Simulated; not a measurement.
Computed results, one entry a study.

```
! title: PbF2 monolayer (1T): from the cell to its phonons
! method: DFT PBEsol, scalar-relativistic, plane waves, PAW
! program: unnamed code
! settings of one run: cutoff 420 eV, 9×9×1 k-mesh, 3×3×1 q-mesh, fixed occupations
! cost: 5 runs, 2.2 min in all on 8 threads of Intel Xeon Platinum 8488C (Sapphire Rapids), shared host (the runs of this entry)
! notes: Values taken over the cell’s volume include its vacuum. The program’s warnings: phonon interpolation lacks quadrupole term, symmetry narrowed by fft grid and vibrations at or below zero. In a sheet or slab the interpolated bending branch near Γ is rough, since the rotational sum rule isn’t imposed. Spin-orbit coupling is left out, which can matter for the heavy elements here. The starting cell was built on a prototype and not taken from a measurement. These are harmonic frequencies at zero temperature: anharmonic shifts, linewidths and thermal expansion are left out.
! space group after relaxation (within 0.01 Å): P-3m1
! area per atom: 4.44 Å²
! gap on the k-mesh: 3.36 eV
! highest optical mode at the zone centre (no LO-TO term): 245 cm⁻¹
! lowest optical zone-centre mode: 98.8 cm⁻¹
! largest Born charge (third of the trace): 2.71 e
! lowest mode on the q mesh (acoustic modes at Γ apart): -57.4 cm⁻¹
! highest frequency on the path or at a solved wavevector: 340 cm⁻¹
! imaginary modes on the 3×3×1 q mesh: yes
CELL_PARAMETERS angstrom
3.92179 0.00000 0.00000
-1.96090 3.39637 0.00000
0.00000 0.00000 27.60000
ATOMIC_POSITIONS crystal
Pb 0.00000 0.00000 0.36232
F 0.33333 0.66667 0.39809
F 0.66667 0.33333 0.32655
```

[Logs are printed without paths, hosts, clocks, repeated set-up lines and the standing remarks that a program may print on its own settings, such as how far it seeks lower states.]

[Hosts, paths, dates, database ids (printed as entryN), source tags and the programs' standing remarks are cut or masked in the printed files.]
